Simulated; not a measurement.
# MgBe2 (built on the sites of a database entry of Ba2Cd): phonon inputs changed

Aim: a phonon run on MgBe2 (built on the sites of a database entry of Ba2Cd) at the usual settings, then tests of other inputs against it.

Method: DFT PBEsol, scalar-relativistic, plane waves, PAW.

The structure was built from a prototype and need not be the compound's stable phase.

**1. The starting structure**

The structure is tetragonal, space group I4/mmm (No. 139). Conventional cell: a = 2.774 Å, b = 2.774 Å, c = 9.422 Å, α = 90.00°, β = 90.00°, γ = 90.00°. Nearest to Be lie 8 Be at 2.19 to 2.77 Å and 5 Mg at 2.71 to 2.84 Å. Nearest to Mg lie 10 Be at 2.71 to 2.84 Å and 4 Mg at 2.77 Å. Farther neighbours are not listed.

**2. Linear response at the zone centre**

The cell comes from relaxations at this level that are not shown. The zone centre comes first: it holds the modes that light can see, as far as symmetry allows. No field response is asked, since the mesh shows no gap.

input.yaml

```yaml
crystal:
  lattice:
    - [-1.3868309658, 1.3868309658, 4.7111559481]
    - [1.3868309658, -1.3868309658, 4.7111559481]
    - [1.3868309658, 1.3868309658, -4.7111559481]
  atoms:
    - { symbol: Be, position: [0.3015106231, 0.3015106231, 0.0] }
    - { symbol: Be, position: [0.6984893769, 0.6984893769, 0.0] }
    - { symbol: Mg, position: [0.0, 0.0, 0.0] }
kpoints:
  mp_grid: { grid: [20, 20, 20] }
hamiltonian:
  xc: pbesol
scf:
  occupations: { method: methfessel_paxton, width: 0.15 }
output:
  eigenvalues: true
phonons:
  method: dfpt
```

Started as:

```console
> dft run input.yaml --threads 4 --pin off --max-ram 7168MiB --backend cpu --events-out ev --progress --plain --runs-dir out
```

Numbers of over 12 decimals in the logs are rounded to 6 here.

What it wrote:

```text
zone centre: on kpoints.mp_grid the ground state, and the responses unless they are solved on pairs of k-points, stand on 1166 of the mesh's 8000 k-points, reduced under 4 symmetry operations, with k and −k counted as one. Each operation leaves every solved displacement unchanged or reverses it
Engine: dft, aarch64-unknown-linux-gnu
Pseudopotentials: kind: paw
Pseudopotential: Be, paw, valence charge 2, recommended cutoff 420 eV (normal), Be.paw
Pseudopotential: Mg, paw, valence charge 10, recommended cutoff 420 eV (normal), Mg.paw
Functional definition: PBEsol
  exchange = pbesol_x
  correlation = pbesol_c
Crystal: 3 atoms, lattice volume = 36.244 Å³
Basis set: ecut = 420 eV, 739 PW (Γ), exchange–correlation on 72×72×72 points (8 copies of the dense FFT grid, shifted against one another)
Bands: 11, of which v1, the nominal top of the filled ones, is band 7 counted from 1 (6 counted from 0)
Symmetry: 16 space group operations
k-points: 1166 of 8000 (irreducible under 4 space group operations, time reversal used)
Non-local potential: Be, projectors of the file, l = 0: 2, l = 1: 2, l = 2: 1
Non-local potential: Mg, projectors of the file, l = 0: 3, l = 1: 2, l = 2: 1
PAW form: soft (Blöchl's): semilocal exchange-correlation on the pseudo side does not see the compensation charge
PAW frozen core: Be, regenerated for the run's functional, and the local potential with it (the file was generated under x = pbe(κ = 0.804, μ = 0.219515), c = pbe(β = 0.066725))
PAW frozen core: Mg, regenerated for the run's functional, and the local potential with it (the file was generated under x = pbe(κ = 0.804, μ = 0.219515), c = pbe(β = 0.066725))
PAW one-centre angular grid: Be, 110 points (default); XC on 64 Gauss nodes
PAW one-centre angular grid: Mg, 110 points (default); XC on 64 Gauss nodes
Initial density: superposition of atomic densities (neutral atoms: chi_scale 0, normalization atom), corrected by the library's trained network
Initial wavefunctions: pseudopotential atomic-orbital guess
Functional: x = pbesol(κ = 0.804, μ = 0.123457), c = pbesol(β = 0.046)
SCF iter   1: F=—  HF=-2091.824627 eV  |F-HF|=—  |Δ(HF+E_count)|=         —  Δρ=2.67e-3  dr2=2.00e-3  ethr=1.77e-3  ⟨swp⟩=5.3  Hψ=80999  notcnv=0
preconditioner: auto → none  [metal: Δε(μ)=0.011 eV  Ē_g=8.169 eV  σ=0.150 eV  W_gap=0.06  n_scr=2 (ndim 8)  ℏωp=15.1 eV  f_vac=0.000  D(μ)=0.53/eV (n_scr^D=2)  sad-step TF]
SCF iter   2: F=—  HF=-2091.823612 eV  |F-HF|=—  |Δ(HF+E_count)|=   1.01e-3  S|Δr|=    0.00e0  Δρ=1.45e-3  dr2=7.46e-4  ethr=1.43e-5  ⟨swp⟩=1.9  Hψ=27982  notcnv=0
SCF iter   3: F=—  HF=-2091.823351 eV  |F-HF|=—  |Δ(HF+E_count)|=   2.61e-4  S|Δr|=    0.00e0  Δρ=1.51e-4  dr2=8.88e-6  ethr=5.33e-6  ⟨swp⟩=2.7  Hψ=21356  notcnv=0
SCF iter   4: F=—  HF=-2091.823348 eV  |F-HF|=—  |Δ(HF+E_count)|=   2.73e-6  S|Δr|=    0.00e0  Δρ=5.40e-5  dr2=4.43e-6  ethr=6.34e-8  ⟨swp⟩=2.1  Hψ=20894  notcnv=0
SCF iter   5: F=—  HF=-2091.823348 eV  |F-HF|=—  |Δ(HF+E_count)|=   4.86e-7  S|Δr|=    0.00e0  Δρ=1.23e-5  dr2=3.79e-8  ethr=3.17e-8  ⟨swp⟩=1.9  Hψ=14908  notcnv=0
SCF iter   6: F=—  HF=-2091.823348 eV  |F-HF|=—  |Δ(HF+E_count)|=   1.13e-7  S|Δr|=    0.00e0  Δρ=2.66e-6  dr2=9.06e-10  ethr=2.71e-10  ⟨swp⟩=2.0  Hψ=19699  notcnv=0
SCF iter   7: F=-2091.823348 eV  HF=-2091.823348 eV  |F-HF|=1.00e-11  |Δ(HF+E_count)|=   1.01e-9  S|Δr|=    0.00e0  Δρ=1.90e-7  dr2=6.24e-12  ethr=1.00e-12  ⟨swp⟩=4.5  Hψ=59257  notcnv=0
SCF 1 converged in 7 iterations: F = -2091.823348 eV  dr2 = 6.24e-12
  greatest PAW one-centre occupation: 1.000 electrons in one spin orbital (limit 2), on the Mg atom at site 2 (counted from 0), in its partial waves of l = 0
DFPT response loops at Γ: preconditioner auto → Kerker (q_TF=auto, 2.328 Å⁻¹) (partly filled bands, converged f_vac=0.000); β = 1.00, the filter's whole step (`scf.mixing.beta` (0.50) is not read by the response loops under this deck's `scf.mixing.preconditioner`; to damp them name `kerker` or `kerker_dos`, under which they read `scf.mixing.beta`, and type it under 1.00, their step now; both keys bind the ground state too); Broyden in place of MSR1
SCF converged after 7 iterations
Stability not checked: this state was not tested for a lower state beside it, because cold or Methfessel-Paxton smearing, or corrected tetrahedra, fill the levels in a way that the test cannot read (fill_not_monotonic; see scf.lower_state_search)
Free energy (F): -2091.823348 eV
Harris-Foulkes:  -2091.823348 eV  (|F-HF|=1.00e-11)
Internal energy: -2091.824058 eV  (E = F + TS)
E sigma→0 (E₀):  -2091.823525 eV
Entropy (-TS):   0.000710 eV (0.237 meV/atom)
Fermi energy:    7.247060 eV
--- Per-component energies (eV) ---
  E_band       = -326.671792
  E_kinetic    = 114.551655
  E_local      = -1716.523373  (includes V_loc(G=0)·N_el)
  E_nonlocal   = 104.908277
  E_hartree    = 637.902112
  E_xc         = -66.986943
  E_vxc        = -77.630749  (∫ρ·V_xc dr)
  E_paw        = -394.790339  (= ΣΔE_a)
  E_vpaw       = -27.781760  (= ΣTr[D̂ρ^β])
  E_aug_tail   = -0.000003  (compensation charges beyond the density's cutoff)
  E_ewald      = -770.963369
  E_core_change = 0.077925  (= ΣΔE_core)
  E_smearing   = 0.000710  (= −TS)
  E_closure    = -0.000000  (closes the sum)
  Σ components = -2091.823348   (vs F -2091.823348, Δ=0.00e0)
--- Band table (eV; the first three rows and the last of 1166) ---
  k-point 0: bands = [... 3 lower, -35.0123, -2.1458, 3.4601, 4.1044, 11.9099, 11.9099, 16.7557, 17.2819]
  k-point 1: bands = [... 3 lower, -35.0140, -2.0636, 3.5376, 4.1819, 11.4196, 11.8050, 15.4356, 16.7066]
  k-point 2: bands = [... 3 lower, -35.0190, -1.8176, 3.7700, 4.4125, 10.3588, 11.5282, 14.0211, 15.6652]
  k-point 1165: bands = [... 3 lower, -35.0123, -1.0629, -0.1746, 9.9741, 11.7292, 11.7292, 11.8205, 15.4962]
--- Phonons (Γ-DFPT): 4 representative perturbations + reference, on 1166 of 8000 k-points (Σ response iterations 11) ---
  k mesh reduced under 4 symmetry operations, with k and −k counted as one. Each operation leaves every solved displacement unchanged or reverses it
  ASR residual: 1.023e-4 → 0.000e0 eV/Å²; symmetrization residual: 9.921e-7 eV/Å²
  ASR residual per site (eV/Å²): 3.65e-5 3.65e-5 1.02e-4
  Γ frequencies (cm⁻¹): 0.00 0.00 0.00 269.08 269.08 357.88 497.45 562.23 562.23
  non-analytic LO–TO correction: not included (Born effective charges unavailable; polar crystals: no LO–TO splitting at Γ)
```

Elapsed: 61 s, on 4 threads of Arm Neoverse V2, shared host; peak memory 1.6 GiB.

Numbers from this step:

```yaml
volume_per_atom: 12.08 Å³
gap_on_the_k_mesh: 0 eV
sum_rule_residual_before_enforcement: 1.02e-4 eV/Å²
point_group: 4/mmm
highest_optical_mode_at_the_zone_centre_no_lo_to_term: 562.2 cm⁻¹
lowest_optical_zone_centre_mode: 269.1 cm⁻¹
```

Patterns of degenerate modes are one choice out of their space. Modes at Γ, with each element's share of the kinetic energy:

| mode | frequency (cm⁻¹) | symmetry | Be % | Mg % |
| --- | --- | --- | --- | --- |
| 1 | 0.0 | acoustic | 43 | 57 |
| 2 | 0.0 | acoustic | 43 | 57 |
| 3 | 0.0 | acoustic | 43 | 57 |
| 4 | 269.1 | Eu | 57 | 43 |
| 5 | 269.1 | Eu | 57 | 43 |
| 6 | 357.9 | A2u | 57 | 43 |
| 7 | 497.4 | A1g | 100 | 0 |
| 8 | 562.2 | Eg | 100 | 0 |
| 9 | 562.2 | Eg | 100 | 0 |

Displacements in mode 4 (269.1 cm⁻¹), the largest set to 1:
```
Be1 -1.00  0.00  0.00
Be2 -1.00  0.00  0.00
Mg3  0.74  0.00  0.00
```

Displacements in mode 7 (497.4 cm⁻¹), the largest set to 1:
```
Be1  0.00  0.00  1.00
Be2  0.00  0.00 -1.00
Mg3  0.00  0.00  0.00
```

Before it was imposed, the acoustic sum rule was missed by 1.0e-4 eV/Å². Small misses are needed for a sound result but don't prove that mesh and cutoff are converged. The lowest optical mode is real, 269 cm⁻¹.

**3. Response at finite wavevector**

Stability and thermal properties need the whole zone. Linear response on a 2×2×2 q mesh gives force constants as far as a supercell of that size would.

Changes to input.yaml since step 2:

```diff
@@ -19 +19,10 @@
   method: dfpt
+  qmesh: [2, 2, 2]
+  temperatures: { t_max: 1000, t_step: 50 }
+  qpath:
+    path:
+      - [[0.0, 0.0, 0.0], [0.0, 0.0, 0.5], [0.25, 0.25, 0.25], [0.0, 0.5, 0.0], [0.0, 0.0, 0.0], [0.5, 0.5, -0.5], [0.27166367, 0.72833633, -0.27166367]]
+      - [[-0.27166367, 0.27166367, 0.27166367], [0.0, 0.0, 0.0]]
+      - [[0.0, 0.0, 0.5], [-0.04332735, 0.04332735, 0.5]]
+      - [[0.5, 0.5, -0.04332735], [0.5, 0.5, -0.5]]
+    npoints: 10
```

What it wrote:

```text
Warning: phonons: the dynamical matrix that this run interpolates holds no multipole term above the dipole-dipole one, and a site of this crystal is no centre of inversion, so its interpolated transverse optical and acoustic branches and sound speeds can stay off near Gamma, and the density of states and the thermodynamics with them. What a run solves at a wave vector of phonons.qpoints, Gamma apart, where the deck admits one, is free of this, and under fd what a larger phonons.supercell samples
[...]
Crystal: 3 atoms, lattice volume = 36.244 Å³
Basis set: ecut = 420 eV, 739 PW (Γ), exchange–correlation on 72×72×72 points (8 copies of the dense FFT grid, shifted against one another)
Bands: 11, of which v1, the nominal top of the filled ones, is band 7 counted from 1 (6 counted from 0)
Symmetry: 16 space group operations
k-points: 641 of 8000
[...]
SCF iter   1: F=—  HF=-2091.824628 eV  |F-HF|=—  |Δ(HF+E_count)|=         —  Δρ=2.67e-3  dr2=2.00e-3  ethr=1.77e-3  ⟨swp⟩=5.3  Hψ=44436  notcnv=0
[...]
SCF iter   7: F=-2091.823348 eV  HF=-2091.823348 eV  |F-HF|=1.09e-11  |Δ(HF+E_count)|=   1.10e-9  S|Δr|=    0.00e0  Δρ=1.97e-7  dr2=6.64e-12  ethr=1.00e-12  ⟨swp⟩=4.5  Hψ=32529  notcnv=0
SCF 1 converged in 7 iterations: F = -2091.823348 eV  dr2 = 6.64e-12
[...]
iter 1 solved again at ethr=8.95e-9 eV; its pass at ethr=3.10e-3 eV (dr2=1.25e-6 eV) is discarded
SCF iter   1: F=—  HF=-2091.823348 eV  |F-HF|=—  |Δ(HF+E_count)|=         —  Δρ=1.87e-7  dr2=6.51e-12  ethr=8.95e-9  ⟨swp⟩=3.6  Hψ=67046  notcnv=0
eigensolver tolerance schedule: the retry pair's looser diagonalisation over-reported the residual by 192435.44 of it (diagonalisation noise at 1.25 of the residual, at the tolerance the schedule requests for it); recorded, not acted on — ethr = c·dr2/N_el stays at c = 1.0e-1
[...]
SCF iter   2: F=-2091.823348 eV  HF=-2091.823348 eV  |F-HF|=2.73e-12  |Δ(HF+E_count)|=   5.28e-9  S|Δr|=    0.00e0  Δρ=1.11e-7  dr2=2.96e-12  ethr=1.00e-12  ⟨swp⟩=4.7  Hψ=26863  notcnv=0
SCF 2 converged in 2 iterations: F = -2091.823348 eV  dr2 = 2.96e-12
phonons: the bands overlap, so this run is a metal and interpolates without the dipole-dipole term. If the crystal is really an insulator or semiconductor, its LO-TO splitting is missing
NSCF: frozen V_eff on 641 k-points
[...]
DFPT response loops at q = (0, 0, 0) (fractional): preconditioner auto → Kerker (q_TF=auto, 2.328 Å⁻¹) (partly filled bands, converged f_vac=0.000); β = 1.00, the filter's whole step (`scf.mixing.beta` (0.50) is not read by the response loops under this deck's `scf.mixing.preconditioner`; to damp them name `kerker` or `kerker_dos`, under which they read `scf.mixing.beta`, and type it under 1.00, their step now; both keys bind the ground state too); Broyden in place of MSR1
[...]
SCF converged after 7 iterations
[...]
Free energy (F): -2091.823348 eV
[...]
Internal energy: -2091.824058 eV  (E = F + TS)
E sigma→0 (E₀):  -2091.823525 eV
Entropy (-TS):   0.000710 eV (0.237 meV/atom)
Fermi energy:    7.247060 eV
[...]
--- Band table (eV; the first three rows and the last of 641) ---
  k-point 0: bands = [... 3 lower, -35.0123, -2.1458, 3.4601, 4.1044, 11.9099, 11.9099, 16.7557, 17.2819]
  k-point 1: bands = [... 3 lower, -35.0140, -2.0636, 3.5376, 4.1819, 11.4196, 11.8050, 15.4356, 16.7066]
  k-point 2: bands = [... 3 lower, -35.0190, -1.8176, 3.7700, 4.4125, 10.3588, 11.5282, 14.0211, 15.6652]
  k-point 640: bands = [... 3 lower, -35.0123, -1.0629, -0.1746, 9.9741, 11.7292, 11.7292, 11.8205, 15.4962]
--- Phonons (Γ-DFPT): 4 representative perturbations + reference (Σ response iterations 11) ---
  ASR residual: 1.188e-4 → 0.000e0 eV/Å²; symmetrization residual: 9.813e-7 eV/Å²
  ASR residual per site (eV/Å²): 3.76e-5 3.76e-5 1.19e-4
  Γ frequencies (cm⁻¹): 0.00 0.00 0.00 269.08 269.08 357.88 497.45 562.23 562.23
--- Phonons (arbitrary-q DFPT): 4 irreducible q on the 2×2×2 mesh ---
  q = [0.0000, 0.0000, 0.0000] (star 1, of the zone-centre solve; hermiticity 3.31e-7, symmetrization 4.84e-14): 0.00 0.00 0.00 269.08 269.08 357.88 497.45 562.23 562.23
  q = [0.0000, 0.0000, -0.5000] (star 2, 4 solved perturbations in 6556 linear systems a pass and spin channel, the states on 2112 of 8000 k-point pairs; hermiticity 1.11e-7, symmetrization 4.49e-13): -205.15 -194.55 202.87 350.51 365.60 394.78 406.49 522.15 528.00
  q = [0.0000, -0.5000, 0.0000] (star 4, 6 solved perturbations on 2112 of 8000 k-point pairs; hermiticity 1.32e-7, symmetrization 2.32e-9): -71.14 134.60 183.05 236.58 365.72 470.17 479.21 488.99 495.83
[...]
sum rule: each row above includes the acoustic sum rule's correction from the zone centre's row sums; it moved no ω² by more than (1.15 cm⁻¹)²
  mesh force constants: q→R imaginary residual 6.98e-18; ASR residual 1.188e-4 → 0.000e0 eV/Å²; symmetrization residual 2.442e-15 eV/Å²
  interpolated dispersion: 94 rows × 9 modes
  density of states and harmonic sums: on the 24×24×32 q-mesh, interpolated from the force constants of a 2×2×2 supercell (no non-analytic term)
  largest difference from the sums on the solved wave vectors: F 1.15e-1 eV, S 1.74e-4 and C_V 5.99e-5 eV/K
  zero-point energy: 0.176271 eV/cell   skipped modes (ω ≤ 0): 2671, of them read as no rigid motion or as one in doubt: 2668 (6.889e-1 modes/cell left out, lowest -205.15 cm⁻¹)   left out of the sums: 7.66e-2 of the cell's modes: C_V's classical limit lies that fraction below 3 k_B per atom; for a crystal, a wire or a layer, F and S can be off by more, and a phonons.interpolated_qmesh denser along its periods is the remedy for the sampling
```

It took 5.4 min on 4 threads; peak memory 2.2 GiB; 21 min of CPU time.

Numbers from this step:

```yaml
sum_rule_residual_before_enforcement: 1.19e-4 eV/Å²
lowest_frequency_on_the_path: -205.1 cm⁻¹
highest_frequency_on_the_path_or_at_a_solved_wavevector: 567.2 cm⁻¹
lowest_mode_on_the_q_mesh_acoustic_modes_at_gamma_apart: -205.2 cm⁻¹
```

Frequencies (cm⁻¹) solved at each irreducible wavevector; negative means imaginary. Frequencies by wavevector, by row:

| q in reciprocal lattice units | star | mode 1 | mode 2 | mode 3 | mode 4 | mode 5 | mode 6 | mode 7 | mode 8 | mode 9 |
| --- | --- | --- | --- | --- | --- | --- | --- | --- | --- | --- |
| 0 0 0 | 1 | 0 | 0 | 0 | 269.1 | 269.1 | 357.9 | 497.4 | 562.2 | 562.2 |
| 0 0 -0.5 | 2 | -205.2 | -194.6 | 202.9 | 350.5 | 365.6 | 394.8 | 406.5 | 522.1 | 528 |
| 0 -0.5 0 | 4 | -71.1 | 134.6 | 183.1 | 236.6 | 365.7 | 470.2 | 479.2 | 489 | 495.8 |
| -0.5 -0.5 -0.5 | 1 | 168.9 | 168.9 | 218.4 | 218.4 | 224.7 | 267.1 | 402.5 | 567.2 | 567.2 |

Symmetry leaves 4 wavevectors to solve. The lowest mode among them, the acoustic zeros apart, lies at q = (0, 0, -0.5) and is imaginary, 205.2i cm⁻¹, so the energy falls along it.

[end of part 1 of 2]

[Logs are printed without paths, hosts, clocks, repeated set-up lines and the standing remarks that a program may print on its own settings, such as how far it seeks lower states.]

[Hosts, paths, dates, database ids (printed as entryN), source tags and the programs' standing remarks are cut or masked in the printed files.]
